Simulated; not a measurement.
# Electron–phonon scattering in Mg-Al-Al-Al-Mg stack of (111) layers

Wanted: the electron–phonon coupling λ, α²F(ω) and the phonon-limited resistivity of Mg-Al-Al-Al-Mg stack of (111) layers, on meshes from cheap to dear.

Main program and level: unnamed code; DFT PBEsol, scalar-relativistic, plane waves, PAW; PAW set soft_1.

Report form: the programs' logs are mostly left out.

In doubt: the program doubts the meshes or the phonons of the coupling sums (step 5), which bears on λ, Tc and transport values.

### 1. The starting structure

The cell holds 5 atoms: 2 Mg and 3 Al. Cell: a = 2.864 Å, b = 2.864 Å, c = 20.353 Å, α = 90.0°, β = 90.0°, γ = 120.0°. Vacuum lies along c.

### 2. Relaxing cell and atoms

The structure is brought to rest under this functional.

File input.yaml:

```yaml
crystal:
  lattice:
    - [2.86378, 0.0, 0.0]
    - [-1.43189, 2.48011, 0.0]
    - [0.0, 0.0, 20.35307]
  atoms:
    - { symbol: Mg, position: [0.0, 0.0, 0.27022945] }
    - { symbol: Al, position: [0.33333333, 0.66666667, 0.38511472] }
    - { symbol: Al, position: [0.66666667, 0.33333333, 0.5] }
    - { symbol: Al, position: [0.0, 0.0, 0.61488528] }
    - { symbol: Mg, position: [0.33333333, 0.66666667, 0.72977055] }
  periodic: [true, true, false]
kpoints:
  mp_grid: { grid: [12, 12, 1] }
hamiltonian:
  xc: pbesol
  pseudopotentials: { kind: paw, paw: { folder: soft_1 }, xc_functional: pbe }
scf:
  occupations: { method: gaussian, width: 0.1 }
output:
  forces: true
  stress: true
  eigenvalues: true
relax:
  adjacent_minimum: "off"
  f_tol: 0.005
  max_steps: 80
  cell: { stress_2d_tol: 0.02 }
```

Run with:

```bash
$ dft run input.yaml --threads 4 --pin off --max-ram 12288MiB --backend cpu --events-out ev --progress --plain --runs-dir out
```

Run time: 17 s. Hardware: 4 threads of Arm Neoverse V1, shared host; peak memory 0.63 GiB; 64 s of CPU time.

Step by step:

```
step  energy less that of the first step (eV)  largest force component (eV/Å)  volume (Å³)
   1                                   0.0000                          0.6463       301.90
   2                                  -0.1728                          0.2604       319.64
   3                                  -0.1871                          0.0427       322.09
   4                                  -0.1896                          0.0164       323.58
   5                                  -0.1901                          0.0035       324.93
   6                                  -0.1902                          0.0006       324.61
  7*                                  -0.1914                          0.0006       324.61
```

Relaxation steps marked * repeat the geometry before them on a plane-wave basis chosen anew for their cell, so energy and pressure can jump there.

The run keeps the 12 symmetry operations that it works with, so distortions that break them were not tested.

```
cell as run  before  after  change
      a (Å)   2.864  2.970  +3.7 %
      b (Å)   2.864  2.970  +3.7 %
```

The atoms that moved most (Å, along periodic axes as changes of fractional coordinates times the final cell, across vacuum about the mean position):

```
atom     dx     dy      dz  length
 Al4  0.000  0.000  -0.121   0.121
 Al2  0.000  0.000   0.121   0.121
 Mg5  0.000  0.000  -0.007   0.007
 Mg1  0.000  0.000   0.007   0.007
```

The relaxed structure:

```xyz
5
Lattice="2.9695 0.0000 0.0000 -1.4848 2.5717 0.0000 0.0000 0.0000 42.5061" Properties=species:S:1:pos:R:3
Mg    0.0000    0.0000    5.5069
Al    0.0000    1.7145    7.9593
Al    1.4848    0.8572   10.1765
Al    0.0000    0.0000   12.3938
Mg    0.0000    1.7145   14.8462
```

Numbers from this step:

* metallic on mesh: yes
* gap on the k-mesh: 0 eV

The relaxation ends with a largest force component of 6.2e-4 eV/Å.

### 3. Relaxing tightly for phonons

Phonons are second derivatives about the minimum, so the remaining forces must be small: the thresholds are tightened.

input.yaml, the sections that differ from step 2:

```yaml
crystal:
  lattice:
    - [2.9695299785, 0.0, 0.0]
    - [-1.4847649892, 2.5716883987, 0.0]
    - [0.0, 0.0, 42.5061443524]
  atoms:
    - { symbol: Mg, position: [0.0, 0.0, 0.1295551962] }
    - { symbol: Al, position: [0.3333333333, 0.6666666667, 0.1872502643] }
    - { symbol: Al, position: [0.6666666667, 0.3333333333, 0.2394132697] }
    - { symbol: Al, position: [0.0, 0.0, 0.291576275] }
    - { symbol: Mg, position: [0.3333333333, 0.6666666667, 0.3492713431] }
  periodic: [true, true, false]
scf:
  occupations: { method: methfessel_paxton, width: 0.2 }
relax:
  adjacent_minimum: "off"
  f_tol: 0.001
  max_steps: 60
  cell: { stress_2d_tol: 0.002 }
# kpoints, hamiltonian, output: as in step 2
```

It took 16 s on 4 threads; peak memory 0.63 GiB.

Little changed from the start: no atom moved by 0.005 Å and no cell edge by 0.1 %.

### 4. Lattice stability: q 2×2×1, k 6×6×1

Before any scattering is computed, the phonons show whether the structure is a minimum.

File input.yaml:

```yaml
crystal:
  lattice:
    - [2.9684863102, 0.0, 0.0]
    - [-1.4842431551, 2.5707845554, 0.0]
    - [0.0, 0.0, 42.5061443524]
  atoms:
    - { symbol: Mg, position: [0.0, 0.0, 0.1294431393] }
    - { symbol: Al, position: [0.3333333333, 0.6666666667, 0.1872007781] }
    - { symbol: Al, position: [0.6666666667, 0.3333333333, 0.2394132697] }
    - { symbol: Al, position: [0.0, 0.0, 0.2916257612] }
    - { symbol: Mg, position: [0.3333333333, 0.6666666667, 0.3493834001] }
  periodic: [true, true, false]
kpoints:
  mp_grid: { grid: [6, 6, 1] }
hamiltonian:
  xc: pbesol
  pseudopotentials: { kind: paw, paw: { folder: soft_1 }, xc_functional: pbe }
scf:
  occupations: { method: methfessel_paxton, width: 0.2 }
output:
  eigenvalues: true
phonons:
  method: dfpt
  qmesh: [2, 2, 1]
  temperatures: { t_max: 1000, t_step: 50 }
  qpath:
    path:
      - [0.0, 0.0, 0.0]
      - [0.5, 0.0, 0.0]
      - [0.33333333, 0.33333333, 0.0]
      - [0.0, 0.0, 0.0]
    npoints: 10
```

Wall time 56 s (4 threads); peak memory 0.92 GiB; 3.4 min of CPU time.

Numbers from this step:

```yaml
zero_point_energy: 0.1745 eV/cell
share_of_imaginary_modes_in_the_plain_interpolation_between_solved_wavevectors: 9.00e-4
highest_frequency_solved_or_plainly_interpolated: 347.9 cm⁻¹
```

Solved on the 2×2×1 mesh alone; all other wavevectors are interpolated. Phonon branches along the path, in cm⁻¹:

```
  point  branch 1  branch 2  branch 3  branch 4  branch 12  branch 13  branch 14  branch 15
      Γ         0         0         0        33        145        201        272        348
halfway        74        83       111       116        219        224        275        318
      M       105       110       118       138        280        290        310        311
halfway       108       111       141       145        272        282        302        302
      K       111       111       157       162        272        274        283        283
halfway        81       108       119       122        234        237        277        310
      Γ         0         0         0        33        145        201        272        348
```

Among the solved wavevectors the lowest mode, translations apart, is 32.8 cm⁻¹, so these are real on this k mesh.

### 5. Coupling and resistivity: q 2×2×1, k 6×6×1, scattering 12×12×1

A first run on coarse meshes.

Changes to input.yaml since step 4:

```diff
@@ -32 +32,6 @@
     npoints: 10
+  electrical_resistivity:
+    mesh: [12, 12, 1]
+    temperatures: [20.0, 50.0, 77.0, 100.0, 150.0, 200.0, 300.0, 400.0, 600.0, 800.0]
+  superconductivity: { mesh: [12, 12, 1], eliashberg_equations: false }
+  electron_occupations: "off"
```

Run time: 94 s. Hardware: 4 threads; peak memory 2.8 GiB.

Numbers from this step:

```
cell height                          : 42.51 Å
sheet resistance 300K                : 73.49 Ω/square, mean in the plane
resistivity at 300 K                 : 31.24 μΩ cm, mean of the axes, of the whole cell with its vacuum
coupling constant λ                  : 0.9264
density of states at the Fermi level : 2.67 states/eV a spin and cell
log mean phonon energy ħω_log        : 16.02 meV
transport coupling constant λ_tr     : 0.918, 0.918, 0 (xx, yy, zz)
Drude plasma energy                  : 4.165, 4.165, 0 eV (xx, yy, zz), of the whole cell with its vacuum
second-moment phonon energy ħω₂      : 20.59 meV
```

Of the whole cell with its vacuum, so only the sheet resistance is a property of the layer; the means are those of the plane. Resistivity, by row:

```
T (K)  ρ_xx (μΩ cm)    ρ_yy  ρ_zz  ρ by Ziman's lowest order, mean  ρ by relaxation times, mean  within 2 % of the coarser mesh
   20        0.1603  0.1603     -                           0.2559                        0.259                              no
   50         1.475   1.475     -                            1.917                          1.8                              no
   77         4.073   4.073     -                             4.76                        4.728                              no
  100         6.857   6.857     -                            7.615                        7.909                              no
  150         13.24   13.24     -                            14.01                        15.34                              no
  200          19.4    19.4     -                            20.24                        22.56                              no
  300         31.24   31.24     -                            32.42                        36.42                              no
  400         42.82   42.82     -                            44.47                           50                              no
  600         65.73   65.73     -                            68.42                         76.9                              no
  800         88.76   88.76     -                            92.45                        103.9                              no
```

The program warns of modes at or below zero frequency in the interpolation and leaves them out of its thermodynamic sums. Some states were left unconverged by the eigensolver. By its own test the run is not converged in the mesh. λ = 0.926 and 73.5 Ω per square at 300 K. The run's own test puts 23 % between its two finest meshes on the component of the resistivity at 300 K that moves most, so it is not converged. By the run's own test λ moves by 50 % between its two finest scattering meshes.

### 6. Resistivity: q 3×3×1, k 9×9×1, scattering 12×12×1

The next rung changes the q mesh, which sets the reach of the force constants and couplings; the k mesh of the density and its response.

Changes to input.yaml since step 5:

```diff
@@ -13,3 +13,3 @@
 kpoints:
-  mp_grid: { grid: [6, 6, 1] }
+  mp_grid: { grid: [9, 9, 1] }
 hamiltonian:
@@ -23,3 +23,3 @@
   method: dfpt
-  qmesh: [2, 2, 1]
+  qmesh: [3, 3, 1]
   temperatures: { t_max: 1000, t_step: 50 }
@@ -35,3 +35,2 @@
     temperatures: [20.0, 50.0, 77.0, 100.0, 150.0, 200.0, 300.0, 400.0, 600.0, 800.0]
-  superconductivity: { mesh: [12, 12, 1], eliashberg_equations: false }
-  electron_occupations: "off"
+  superconductivity: { mesh: [12, 12, 1] }
```

Elapsed: 5.1 min, on 4 threads; peak memory 3.9 GiB; 20 min of CPU time.

Numbers from this step:

- zero point energy: 0.1743 eV/cell
- share of imaginary modes in the plain interpolation between solved wavevectors: 0
- highest frequency, solved or plainly interpolated: 320.1 cm⁻¹
- sheet resistance 300K: 67.54 Ω/square, mean in the plane
- resistivity at 300 K: 28.71 μΩ cm, mean of the axes, of the whole cell with its vacuum
- coupling constant λ: 0.4853
- density of states at the Fermi level: 1.017 states/eV a spin and cell
- log mean phonon energy ħω_log: 17.1 meV
- transport coupling constant λ_tr: 0.4584, 0.4584, 0 (xx, yy, zz)
- Drude plasma energy: 4.243, 4.243, 0 eV (xx, yy, zz), of the whole cell with its vacuum
- second-moment phonon energy ħω₂: 22.10 meV

Some points of the scattering mesh along the symmetry lines, up to three branches each (those of largest λ), at most 39 rows; the frequencies are those of the scattering step, which can differ from the solved and plainly interpolated ones; single rows converge slowly. Mode couplings:

```
    q1      q2  q3  branch  ħω (meV)     λ_q  half width (meV)
0.1667       0   0       2      7.59   0.124            0.0228
0.1667       0   0       3      9.36   0.114             0.032
0.1667       0   0       5     14.43  0.0684            0.0455
0.4167       0   0       4     17.48  0.0367            0.0359
0.4167       0   0      10     27.36  0.0328            0.0784
0.4167       0   0      11      28.6  0.0365            0.0954
0.4167  0.1667   0       6     22.98   0.032             0.054
0.4167  0.1667   0       7      24.7  0.0333            0.0648
0.4167  0.1667   0      11     30.77  0.0524             0.159
0.1667  0.1667   0       1      9.58  0.0642            0.0188
0.1667  0.1667   0       2     12.26  0.0573            0.0275
0.1667  0.1667   0       3     14.01  0.0576            0.0361
```

The self-energy step met imaginary modes, so this run fell back to plain Fourier phonons and is not comparable with runs that kept it. By its own test the run is not converged in the mesh. λ = 0.485 and 67.5 Ω per square at 300 K, against 0.926 and 73.5 in the run with q 2×2×1, k 6×6×1, scattering 12×12×1 (-47.6 % and -8.1 %). The run's own test puts 22 % between its two finest meshes on the component of the resistivity at 300 K that moves most, more than that change; on the next coarser mesh the mean ρ changes by -8.4 % between the two runs, against -8.1 % on the finest.

### 7. Electron–phonon run: scattering mesh 24×24×1

The next rung changes the scattering mesh, which samples the Fermi surface.

Changes to input.yaml since step 6:

```diff
@@ -33,4 +33,4 @@
   electrical_resistivity:
-    mesh: [12, 12, 1]
+    mesh: [24, 24, 1]
     temperatures: [20.0, 50.0, 77.0, 100.0, 150.0, 200.0, 300.0, 400.0, 600.0, 800.0]
-  superconductivity: { mesh: [12, 12, 1] }
+  superconductivity: { mesh: [24, 24, 1] }
```

Elapsed: 5.3 min, on 4 threads; peak memory 3.9 GiB; 20 min of CPU time.

This step gave:

* sheet resistance 300K: 62 Ω/square, mean in the plane
* resistivity at 300 K: 26.35 μΩ cm, mean of the axes, of the whole cell with its vacuum
* coupling constant λ: 0.4854
* density of states at the Fermi level: 0.9887 states/eV a spin and cell
* log mean phonon energy ħω_log: 17.02 meV
* transport coupling constant λ_tr: 0.4535, 0.4535, 0 (xx, yy, zz)
* Drude plasma energy: 4.467, 4.467, 0 eV (xx, yy, zz), of the whole cell with its vacuum
* second-moment phonon energy ħω₂: 22.16 meV

The self-energy step met imaginary modes, so this run fell back to plain Fourier phonons and is not comparable with runs that kept it. By its own test the run is not converged in the mesh. λ = 0.485 and 62 Ω per square at 300 K, against 0.485 and 67.5 in the run with q 3×3×1, k 9×9×1, scattering 12×12×1 (+0.0 % and -8.2 %). The run's own test puts 9 % between its two finest meshes on the component of the resistivity at 300 K that moves most, more than that change.

### 8. Coupling and resistivity: q 3×3×1, k 12×12×1, scattering 18×18×1

The next rung changes the k mesh of the density and its response; the scattering mesh, which samples the Fermi surface.

Changes to input.yaml since step 7:

```diff
@@ -13,3 +13,3 @@
 kpoints:
-  mp_grid: { grid: [9, 9, 1] }
+  mp_grid: { grid: [12, 12, 1] }
 hamiltonian:
@@ -33,4 +33,4 @@
   electrical_resistivity:
-    mesh: [24, 24, 1]
+    mesh: [18, 18, 1]
     temperatures: [20.0, 50.0, 77.0, 100.0, 150.0, 200.0, 300.0, 400.0, 600.0, 800.0]
-  superconductivity: { mesh: [24, 24, 1] }
+  superconductivity: { mesh: [18, 18, 1] }
```

The job ended after 7.1 min (4 threads; peak memory 3.9 GiB).

This step gave:

```yaml
zero_point_energy: 0.1768 eV/cell
highest_frequency_solved_or_plainly_interpolated: 327.3 cm⁻¹
sheet_resistance_300k: 63.82 Ω/square, mean in the plane
resistivity_at_300_k: 27.13 μΩ cm, mean of the axes, of the whole cell with its vacuum
coupling_constant_lambda: 0.3767
density_of_states_at_the_fermi_level: 0.8597 states/eV a spin and cell
log_mean_phonon_energy_omega_log: 18.45 meV
transport_coupling_constant_lambda_tr: 0.3492, 0.3492, 0 (xx, yy, zz)
drude_plasma_energy: 3.919, 3.919, 0 eV (xx, yy, zz), of the whole cell with its vacuum
second_moment_phonon_energy_omega: 23.33 meV
```

The self-energy step met imaginary modes, so this run fell back to plain Fourier phonons and is not comparable with runs that kept it. Some states were left unconverged by the eigensolver. By its own test the run is not converged in the mesh. λ = 0.377 and 63.8 Ω per square at 300 K, against 0.485 and 67.5 in the run with q 3×3×1, k 9×9×1, scattering 12×12×1 (-22.4 % and -5.5 %). N(E_F) moves by -15.5 % and the coupling-weighted phonon energy by +5.6 %; λ goes as N/ω², which would give -24.1 % if the matrix elements stayed. The run's own test puts 8 % between its two finest meshes on the component of the resistivity at 300 K that moves most, more than that change.

(Continued in part 2 of 2.)

[Logs are printed without paths, hosts, clocks, repeated set-up lines and the standing remarks that a program may print on its own settings, such as how far it seeks lower states.]

[Hosts, paths, dates, database ids (printed as entryN), source tags and the programs' standing remarks are cut or masked in the printed files.]
